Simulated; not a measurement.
# From contact to tunnelling in a linear Ga chain

Wanted: the passage from contact to tunnelling in a linear Ga chain.

Method: DFT PBE, plane waves, PAW; relaxation of a chain's period, in the first sound run; inputs show where later runs differ.

## Step 1: Starting point

The cell holds 1 atom: 1 Ga. Its edges and angles: a = 7.500 Å, b = 7.500 Å, c = 2.269 Å, α = 90.0°, β = 90.0°, γ = 90.0°. Vacuum lies along a and b. The structure's axis is c.

## Step 2: Relaxation of atoms and period

Band widths follow the bond lengths, so the chain is relaxed first. The atoms and the third cell vector are free; the box across stays fixed as vacuum. Moments are seeded so that a magnetic state can form if it lies lower. A Fermi-Dirac smearing is set since the result may be a metal. The pressure printed is a third of the stress's trace over the whole box, vacuum included; only the stress along the axis is relaxed.

Input file input.yaml:

```yaml
crystal:
  lattice:
    - [7.5, 0.0, 0.0]
    - [0.0, 7.5, 0.0]
    - [0.0, 0.0, 2.2692]
  atoms:
    - { symbol: Ga, position: [0.5, 0.5, 0.0], spin: 0.5 }
magnetization:
  spin_polarized: true
kpoints:
  mp_grid: { grid: [1, 1, 36] }
scf:
  occupations: { method: fermi_dirac, width: 0.05 }
hamiltonian:
  xc: pbe
relax:
  cell: { fix: [a, b, alpha, beta, gamma] }
  max_steps: 60
```

Run with:

```
$ dft run input.yaml --threads 4 --pin off --max-ram 8192MiB --backend cpu --events-out ev --progress --plain --runs-dir out
```

Numbers of over 12 decimals in the logs are rounded to 6 here.

Log:

```text
Engine: dft, x86_64-unknown-linux-gnu
Pseudopotentials: kind: paw
Pseudopotential: Ga, paw, valence charge 13, recommended cutoff 420 eV (normal), Ga.paw
Functional definition: PBE
  parameter kappa = 0.804
  parameter beta = 0.066725
  exchange = pbe_x(kappa = kappa, mu = beta*pi^2/3)
  correlation = pbe_c(beta = beta)
Crystal: 1 atoms, lattice volume = 127.643 Å³
Basis set: ecut = 420 eV, 2511 PW (Γ), exchange–correlation on 108×108×32 points (8 copies of the dense FFT grid, shifted against one another)
Bands: 11, of which v1, the nominal top of the filled ones, is band 7 counted from 1 (6 counted from 0)
Symmetry: 16 space group operations
Space group: P4/mmm (ITA 123), of the structure as read, at distance tolerance 5.0e-5 Å
Magnetic group: BNS 123.339 (UNI 999), of the structure as read, at distance tolerance 5.0e-5 Å
k-points: 19 of 36
Non-local potential: Ga, projectors of the file, l = 0: 2, l = 1: 2, l = 2: 3, l = 3: 1
PAW form: soft (Blöchl's): semilocal exchange-correlation on the pseudo side does not see the compensation charge
PAW one-centre angular grid: Ga, 590 points (default); XC on 64 Gauss nodes
Initial density: superposition of atomic densities (neutral atoms: chi_scale 0, normalization atom)
Starting moments: Σ|m| = 0.5 μB on 1 of 1 site
Initial wavefunctions: pseudopotential atomic-orbital guess
Functional: x = pbe(κ = 0.804, μ = 0.219515), c = pbe(β = 0.066725)
iter 1 solved again at ethr=2.26e-3 eV; its pass at ethr=3.10e-3 eV (dr2=2.94e-1 eV) is discarded
SCF iter   1: F=—  HF=-3781.716980 eV  |F-HF|=—  |Δ(HF+E_count)|=         —  Δρ=2.24e-2 (↑2.24e-2 ↓2.13e-2)  dr2=2.97e-1  dr2_m=4.98e-1  M=0.063 μB ∫|m|=0.063 μB  β_m=0.30  ethr=2.26e-3  ⟨swp⟩=1.0  Hψ=3324  notcnv=0
preconditioner: auto → LDOS  [metal: Δε(μ)=0.090 eV  Ē_g=17.417 eV  σ=0.050 eV  W_gap=0.42  n_scr=12 (ndim 8)  ℏωp=11.9 eV  f_vac=0.641  D(μ)=1.11/eV (n_scr^D=8)]
spin=Collinear: LDOS preconditioning applied to the charge; magnetization (m = ρ↑ − ρ↓) channel mixes plain (no charge-response kernel on spin).
SCF iter   2: F=—  HF=-3781.688644 eV  |F-HF|=—  |Δ(HF+E_count)|=   2.83e-2  Δρ=1.57e-2 (↑1.52e-2 ↓1.57e-2)  dr2=1.58e-1  dr2_m=2.49e-1  M=0.049 μB ∫|m|=0.049 μB  β_m=0.30  ethr=2.26e-3  ⟨swp⟩=1.9  Hψ=511  notcnv=0
preconditioner: auto → none  [insulator: Δε(μ)=0.114 eV  Ē_g=17.500 eV  σ=0.050 eV  W_gap=0.51  n_scr=12 (ndim 8)  ℏωp=11.9 eV  f_vac=0.646  D(μ)=1.01/eV (n_scr^D=8)  ε∞_Penn≈1.5]
SCF iter   3: F=—  HF=-3781.648552 eV  |F-HF|=—  |Δ(HF+E_count)|=   4.01e-2  Δρ=1.09e-2 (↑9.82e-3 ↓1.09e-2)  dr2=5.43e-3  dr2_m=1.24e-1  M=0.038 μB ∫|m|=0.038 μB  β_m=0.30  ethr=1.21e-3  ⟨swp⟩=2.1  Hψ=687  notcnv=0
SCF iter   4: F=—  HF=-3781.659189 eV  |F-HF|=—  |Δ(HF+E_count)|=   1.06e-2  Δρ=7.36e-3 (↑7.28e-3 ↓7.36e-3)  dr2=1.42e-3  dr2_m=6.20e-2  M=0.031 μB ∫|m|=0.031 μB  β_m=0.30  ethr=4.18e-5  ⟨swp⟩=2.3  Hψ=914  notcnv=0
SCF iter   5: F=—  HF=-3781.664715 eV  |F-HF|=—  |Δ(HF+E_count)|=   5.53e-3  Δρ=5.16e-3 (↑5.13e-3 ↓5.16e-3)  dr2=4.16e-5  dr2_m=3.10e-2  M=0.025 μB ∫|m|=0.025 μB  β_m=0.30  ethr=1.09e-5  ⟨swp⟩=2.5  Hψ=735  notcnv=0
SCF iter   6: F=—  HF=-3781.666261 eV  |F-HF|=—  |Δ(HF+E_count)|=   1.55e-3  Δρ=3.66e-3 (↑3.61e-3 ↓3.66e-3)  dr2=6.04e-6  dr2_m=1.55e-2  M=0.020 μB ∫|m|=0.020 μB  β_m=0.30  ethr=3.20e-7  ⟨swp⟩=2.2  Hψ=792  notcnv=0
SCF iter   7: F=—  HF=-3781.667042 eV  |F-HF|=—  |Δ(HF+E_count)|=   7.81e-4  Δρ=2.57e-3 (↑2.57e-3 ↓2.57e-3)  dr2=8.39e-8  dr2_m=7.73e-3  M=0.017 μB ∫|m|=0.017 μB  β_m=0.30  ethr=4.65e-8  ⟨swp⟩=2.0  Hψ=670  notcnv=0
Mixer restart at iter 7: flushing history
spin-set hold released at iteration 7 (site moments contracting): the magnetisation degrees of freedom join the quasi-Newton model from the next iteration; the mixer history was flushed
SCF iter   8: F=—  HF=-3781.667452 eV  |F-HF|=—  |Δ(HF+E_count)|=   4.10e-4  Δρ=1.82e-3 (↑1.82e-3 ↓1.82e-3)  dr2=3.40e-8  dr2_m=3.86e-3  M=0.014 μB ∫|m|=0.014 μB  β_m=0.65  ethr=6.45e-10  ⟨swp⟩=3.1  Hψ=832  notcnv=0
SCF iter   9: F=—  HF=-3781.667929 eV  |F-HF|=—  |Δ(HF+E_count)|=   4.78e-4  Δρ=4.43e-5 (↑4.43e-5 ↓4.40e-5)  dr2=9.51e-10  dr2_m=2.28e-6  M=0.004 μB ∫|m|=0.005 μB  β_m=0.82  ethr=2.62e-10  ⟨swp⟩=3.3  Hψ=955  notcnv=0
SCF iter  10: F=—  HF=-3781.667944 eV  |F-HF|=—  |Δ(HF+E_count)|=   1.42e-5  Δρ=2.43e-5 (↑2.39e-5 ↓2.43e-5)  dr2=2.05e-9  dr2_m=6.81e-7  M=0.002 μB ∫|m|=0.003 μB  β_m=0.91  ethr=7.32e-12  ⟨swp⟩=4.9  Hψ=1380  notcnv=0
SCF iter  11: F=—  HF=-3781.667948 eV  |F-HF|=—  |Δ(HF+E_count)|=   4.61e-6  Δρ=7.15e-6 (↑7.15e-6 ↓6.07e-6)  dr2=1.82e-8  dr2_m=4.45e-8  M=0.001 μB ∫|m|=0.001 μB  β_m=0.96  ethr=7.32e-12  ⟨swp⟩=4.9  Hψ=1374  notcnv=0
SCF iter  12: F=—  HF=-3781.667948 eV  |F-HF|=—  |Δ(HF+E_count)|=   3.41e-7  Δρ=4.99e-6 (↑4.15e-6 ↓4.99e-6)  dr2=5.57e-8  dr2_m=3.19e-9  M=0.000 μB ∫|m|=0.000 μB  β_m=0.72  ethr=7.32e-12  ⟨swp⟩=4.1  Hψ=1305  notcnv=0
SCF iter  13: F=—  HF=-3781.667948 eV  |F-HF|=—  |Δ(HF+E_count)|=   3.57e-8  Δρ=1.15e-7 (↑1.12e-7 ↓1.15e-7)  dr2=1.25e-13  dr2_m=1.50e-11  M=-0.000 μB ∫|m|=0.000 μB  β_m=0.86  ethr=7.32e-12  ⟨swp⟩=3.9  Hψ=1160  notcnv=0
SCF iter  14: F=-3781.667948 eV  HF=-3781.667948 eV  |F-HF|=4.55e-13  |Δ(HF+E_count)|=  5.55e-11  Δρ=3.26e-8 (↑3.22e-8 ↓3.26e-8)  dr2=3.34e-15  dr2_m=1.23e-12  M=-0.000 μB ∫|m|=0.000 μB  ethr=1.00e-12  ⟨swp⟩=2.0  Hψ=814  notcnv=0
WARN: the starting moments were not kept: the SCF closed with an absolute magnetisation of 1.4e-6 μB, where they sum to 0.5 μB in size (1 site). That is at most 0.1 of that sum. Measured as dr2_m measures the in/out step, that magnetisation stands 1.7e-13 eV from none, at or under the dr2_threshold of 1.0e-7 eV: it is no larger than a step whose dr2_m would equal this threshold. The system may hold no moment; this SC [...]
SCF 1 converged in 14 iterations: F = -3781.667948 eV  dr2 = 3.34e-15
  greatest PAW one-centre occupation: 0.995 electrons in one spin orbital (limit 2), on the Ga atom at site 0 (counted from 0), in its partial waves of l = 2
relax step   1: F+E_penalty+E_count = -3781.66794845 eV  Δ(F+E_penalty+E_count) = +0.000e0 eV  max|allowed force component| = 0.000e0 eV/Å  Δτ_max = 0.0000 Å  P = +0.323 GPa  Ω = 127.643 Å³  fix = [a, b, alpha, beta, gamma]  reactions: a +0.197, b +0.197 GPa  (14 SCF iters, dr2 threshold 1.00e-7 eV, accepted)
Crystal: 1 atoms, lattice volume = 128.224 Å³
Initial density: handed on by an earlier stage of this run
Starting moments: Σ|m| = 0.5 μB on 1 of 1 site; this step starts from the density that it was given
Initial wavefunctions: those handed on with the density
[...]
iter 4 did not close the SCF: its close was put off for a magnetic moment that had not settled (scf_convergence_deferred on its scf_iter line)
SCF iter   4: F=-3781.669894 eV  HF=-3781.669894 eV  |F-HF|=1.54e-8  |Δ(HF+E_count)|=   1.51e-7  Δρ=4.88e-6 (↑4.27e-6 ↓4.88e-6)  dr2=1.14e-8  dr2_m=1.66e-8  M=-0.000 μB ∫|m|=0.000 μB  β_m=0.53  ethr=7.69e-10  ⟨swp⟩=4.0  Hψ=1326  notcnv=0
iter 5 did not close the SCF: its close was put off for a magnetic moment that had not settled (scf_convergence_deferred on its scf_iter line)
SCF iter   5: F=-3781.669894 eV  HF=-3781.669894 eV  |F-HF|=3.70e-10  |Δ(HF+E_count)|=   4.47e-9  Δρ=1.32e-6 (↑1.27e-6 ↓1.32e-6)  dr2=1.43e-9  dr2_m=1.10e-9  M=-0.000 μB ∫|m|=0.000 μB  β_m=0.75  ethr=8.80e-11  ⟨swp⟩=1.5  Hψ=1240  notcnv=0
iter 6 did not close the SCF: its close was put off for a magnetic moment that had not settled (scf_convergence_deferred on its scf_iter line)
SCF iter   6: F=-3781.669894 eV  HF=-3781.669894 eV  |F-HF|=5.00e-12  |Δ(HF+E_count)|=   1.50e-9  Δρ=2.28e-7 (↑1.72e-7 ↓2.28e-7)  dr2=1.82e-11  dr2_m=4.02e-11  M=-0.000 μB ∫|m|=0.000 μB  β_m=0.88  ethr=1.10e-11  ⟨swp⟩=1.1  Hψ=1226  notcnv=0
SCF iter   7: F=-3781.669894 eV  HF=-3781.669894 eV  |F-HF|=1.91e-11  |Δ(HF+E_count)|=  1.39e-10  Δρ=7.49e-8 (↑7.40e-8 ↓7.49e-8)  dr2=1.81e-13  dr2_m=6.51e-12  M=-0.000 μB ∫|m|=0.000 μB  ethr=1.00e-12  ⟨swp⟩=1.0  Hψ=1224  notcnv=0
the starting moments were not kept: the SCF closed with an absolute magnetisation of 8.5e-6 μB, where they sum to 0.5 μB in size (1 site). That is at most 0.1 of that sum. Measured as dr2_m measures the in/out step, that magnetisation stands 5.7e-12 eV from none, at or under the dr2_threshold of 1.0e-7 eV: it is no larger than a step whose dr2_m would equal this threshold.
SCF 3 converged in 7 iterations: F = -3781.669894 eV  dr2 = 1.81e-13
relax step   3: F+E_penalty+E_count = -3781.66989449 eV  Δ(F+E_penalty+E_count) = -4.418e-4 eV  max|allowed force component| = 0.000e0 eV/Å  Δτ_max = 0.0000 Å  P = +0.142 GPa  Ω = 128.728 Å³  energy of the carried Pulay correction = -3.188e-5 eV  fix = [a, b, alpha, beta, gamma]  reactions: a +0.198, b +0.198 GPa  (7 SCF iters, dr2 threshold 1.00e-7 eV, accepted)
Initial wavefunctions: pseudopotential atomic-orbital guess (no wavefunctions were taken with the density)
iter 1 solved again at ethr=4.13e-7 eV; its pass at ethr=3.10e-3 eV (dr2=5.36e-5 eV) is discarded
SCF iter   1: F=—  HF=-3781.667781 eV  |F-HF|=—  |Δ(HF+E_count)|=         —  Δρ=5.84e-5 (↑5.84e-5 ↓5.84e-5)  dr2=4.42e-7  dr2_m=6.49e-12  M=-0.000 μB ∫|m|=0.000 μB  β_m=0.30  ethr=4.13e-7  ⟨swp⟩=2.7  Hψ=3676  notcnv=0
preconditioner: auto → none  [insulator: Δε(μ)=0.220 eV  Ē_g=17.253 eV  σ=0.050 eV  W_gap=0.80  n_scr=12 (ndim 8)  ℏωp=11.8 eV  f_vac=0.666  D(μ)=0.84/eV (n_scr^D=4)  ε∞_Penn≈1.5]
SCF iter   2: F=—  HF=-3781.668697 eV  |F-HF|=—  |Δ(HF+E_count)|=   9.16e-4  Δρ=4.09e-5 (↑4.09e-5 ↓4.09e-5)  dr2=1.92e-7  dr2_m=4.65e-12  M=-0.000 μB ∫|m|=0.000 μB  β_m=0.50  ethr=3.40e-9  ⟨swp⟩=2.8  Hψ=638  notcnv=0
SCF iter   3: F=—  HF=-3781.669802 eV  |F-HF|=—  |Δ(HF+E_count)|=   1.10e-3  Δρ=1.23e-5 (↑1.23e-5 ↓1.23e-5)  dr2=2.61e-8  dr2_m=1.68e-12  M=-0.000 μB ∫|m|=0.000 μB  β_m=0.52  ethr=1.47e-9  ⟨swp⟩=2.4  Hψ=635  notcnv=0
SCF iter   4: F=—  HF=-3781.669915 eV  |F-HF|=—  |Δ(HF+E_count)|=   1.13e-4  Δρ=2.03e-6 (↑2.03e-6 ↓2.03e-6)  dr2=2.31e-9  dr2_m=6.71e-13  M=-0.000 μB ∫|m|=0.000 μB  β_m=0.55  ethr=2.01e-10  ⟨swp⟩=2.3  Hψ=700  notcnv=0
SCF iter   5: F=—  HF=-3781.669916 eV  |F-HF|=—  |Δ(HF+E_count)|=   6.92e-7  Δρ=4.26e-7 (↑4.26e-7 ↓4.26e-7)  dr2=1.73e-10  dr2_m=3.13e-13  M=-0.000 μB ∫|m|=0.000 μB  β_m=0.57  ethr=1.78e-11  ⟨swp⟩=2.9  Hψ=736  notcnv=0
SCF iter   6: F=—  HF=-3781.669934 eV  |F-HF|=—  |Δ(HF+E_count)|=   1.77e-5  Δρ=2.13e-7 (↑2.05e-7 ↓2.13e-7)  dr2=3.73e-10  dr2_m=1.30e-13  M=-0.000 μB ∫|m|=0.000 μB  β_m=0.57  ethr=1.33e-12  ⟨swp⟩=3.4  Hψ=826  notcnv=0
SCF iter   7: F=—  HF=-3781.669934 eV  |F-HF|=—  |Δ(HF+E_count)|=   2.34e-9  Δρ=1.56e-7 (↑1.48e-7 ↓1.56e-7)  dr2=2.08e-10  dr2_m=9.28e-14  M=-0.000 μB ∫|m|=0.000 μB  β_m=0.78  ethr=1.33e-12  ⟨swp⟩=1.3  Hψ=442  notcnv=0
SCF iter   8: F=-3781.669934 eV  HF=-3781.669934 eV  |F-HF|=1.82e-11  |Δ(HF+E_count)|=   3.23e-9  Δρ=1.06e-8 (↑7.28e-9 ↓1.06e-8)  dr2=1.44e-12  dr2_m=1.07e-14  M=-0.000 μB ∫|m|=0.000 μB  ethr=1.00e-12  ⟨swp⟩=4.0  Hψ=1617  notcnv=0
the starting moments were not kept: the SCF closed with an absolute magnetisation of 3.5e-7 μB, where they sum to 0.5 μB in size (1 site). That is at most 0.1 of that sum. Measured as dr2_m measures the in/out step, that magnetisation stands 9.7e-15 eV from none, at or under the dr2_threshold of 1.0e-11 eV: it is no larger than a step whose dr2_m would equal this threshold.
SCF 4 converged in 8 iterations: F = -3781.669934 eV  dr2 = 1.44e-12
relax step   4: F+E_penalty+E_count = -3781.66993365 eV  Δ(F+E_penalty+E_count) = -3.916e-5 eV  max|allowed force component| = 0.000e0 eV/Å  Δτ_max = 0.0000 Å  P = +0.142 GPa  Ω = 128.728 Å³  fix = [a, b, alpha, beta, gamma]  reactions: a +0.197, b +0.197 GPa  stress off target by 3.04e-2 GPa on what of the cell is left free  SCF on the basis re-selected at this cell (its energy is not comparable with the rows above)  (8 SCF iters)
basis re-selected at this cell: Δ(F+E_penalty+E_count) = -3.916e-5 eV, ΔP = -0.000 GPa vs the last step (what re-selecting the basis moved, of the pressure what is left beyond the Pulay correction that the steps carried, after the strain that the cell walked since its last selection, with what the two solves' SCF thresholds leave and, on support functions, any second-order correction that the steps lacked; it is no measure of the basis error at this ecutwfc). This SCF's stress stands 3.04e-2 GPa from its target on what of the cell is left free (relax.cell.stress_tol is 5.00e-2 GPa) and its largest allowed force component is 0.00e0 eV/Å (relax.f_tol is 1.00e-2 eV/Å): [rest of the remark cut]
SCF converged after 8 iterations
Magnetization: -0.0000 μB (6.5000 up, 6.5000 down)
Absolute magnetization: 0.0000 μB (∫|ρ↑−ρ↓|, with the PAW one-centre terms)
Spin contamination: 0.0000 ħ² per cell (⟨S²⟩ above its minimum at these occupations)
Per-site moments (μB) at R_I (Å): [(-4.400705781457717e-8, 0.944008)]
Free energy (F): -3781.669934 eV
Harris-Foulkes:  -3781.669934 eV  (|F-HF|=1.82e-11)
Internal energy: -3781.662109 eV  (E = F + TS)
E sigma→0 (E₀):  -3781.666021 eV
Entropy (-TS):   -0.007825 eV (-7.825 meV/atom)
Fermi energy:    -2.090901 eV
--- Per-component energies (eV) ---
  E_band       = -190.930836
  E_kinetic    = 114.074010
  E_local      = -3753.791553  (includes V_loc(G=0)·N_el)
  E_nonlocal   = 421.675938
  E_hartree    = 1744.200009
  E_xc         = -67.952488
  E_vxc        = -56.160118  (∫ρ·V_xc dr)
  E_paw        = -1985.232154  (= ΣΔE_a)
  E_vpaw       = -405.129080  (= ΣTr[D̂ρ^β])
  E_aug_tail   = -0.000117  (compensation charges beyond the density's cutoff)
  E_ewald      = -254.635754
  E_smearing   = -0.007825  (= −TS)
  E_closure    = -0.000000  (closes the sum)
  Σ components = -3781.669934   (vs F -3781.669934, Δ=0.00e0)
--- Forces (eV/Å), atoms counted from 1 ---
  atom   1  Ga     0.00000000     0.00000000     0.00000000
  max |Σ_I F_I| component: 1.89e-29 eV/Å
--- Stress (GPa, compression-positive) ---
        0.197408       0.000000       0.000000
        0.000000       0.197408       0.000000
        0.000000       0.000000       0.030381
  P = ⅓ Tr σ = 0.1417 GPa (1.417 kbar)
--- Relaxed structure (3 steps of the walk, 3 accepted, 1 SCFs on fresh bases) ---
  F+E_penalty+E_count = -3781.66993365 eV   max|allowed force component| = 0.000e0 eV/Å   (the final SCF, on the basis selected at the relaxed cell)
  cell:  # Å, volume = 128.7284 Å³
    - [7.5, 0.0, 0.0]
    - [0.0, 7.5, 0.0]
    - [0.0, 0.0, 2.288504]
  atoms:
    - { symbol: Ga, position: [0.5, 0.5, 0.0] }
```

Wall time 2.3 s (4 threads of Intel Xeon 6975P-C (Granite Rapids), shared host); peak memory 0.45 GiB; 7.6 s of CPU time.

The steps of the relaxation:

```
step  energy less that of the first step (eV)  largest force component (eV/Å)  pressure (GPa)  volume (Å³)
   1                                   0.0000                          0.0000            0.32       127.64
   2                                  -0.0015                          0.0000            0.22       128.22
   3                                  -0.0019                          0.0000            0.14       128.73
  4*                                  -0.0020                          0.0000            0.14       128.73
```

Relaxation steps marked * repeat the geometry before them on a plane-wave basis chosen anew for their cell, so energy and pressure can jump there.

```
cell as run  before  after  change
      c (Å)   2.269  2.289  +0.9 %
```

The relaxed structure:

```xyz
1
Lattice="7.5000 0.0000 0.0000 0.0000 7.5000 0.0000 0.0000 0.0000 2.2885" Properties=species:S:1:pos:R:3
Ga    3.7500    3.7500    0.0000
```

Numbers from this step:

```yaml
energy_at_zero_smearing: -3781.6660 eV
cell_length_along_the_wire: 2.289 Å
```

The cell's length comes to 2.289 Å with no moment.

(Continued in part 2 of 5.)

[Logs are printed without paths, hosts, clocks, repeated set-up lines and the standing remarks that a program may print on its own settings, such as how far it seeks lower states.]

[Hosts, paths, dates, database ids (printed as entryN), source tags and the programs' standing remarks are cut or masked in the printed files.]
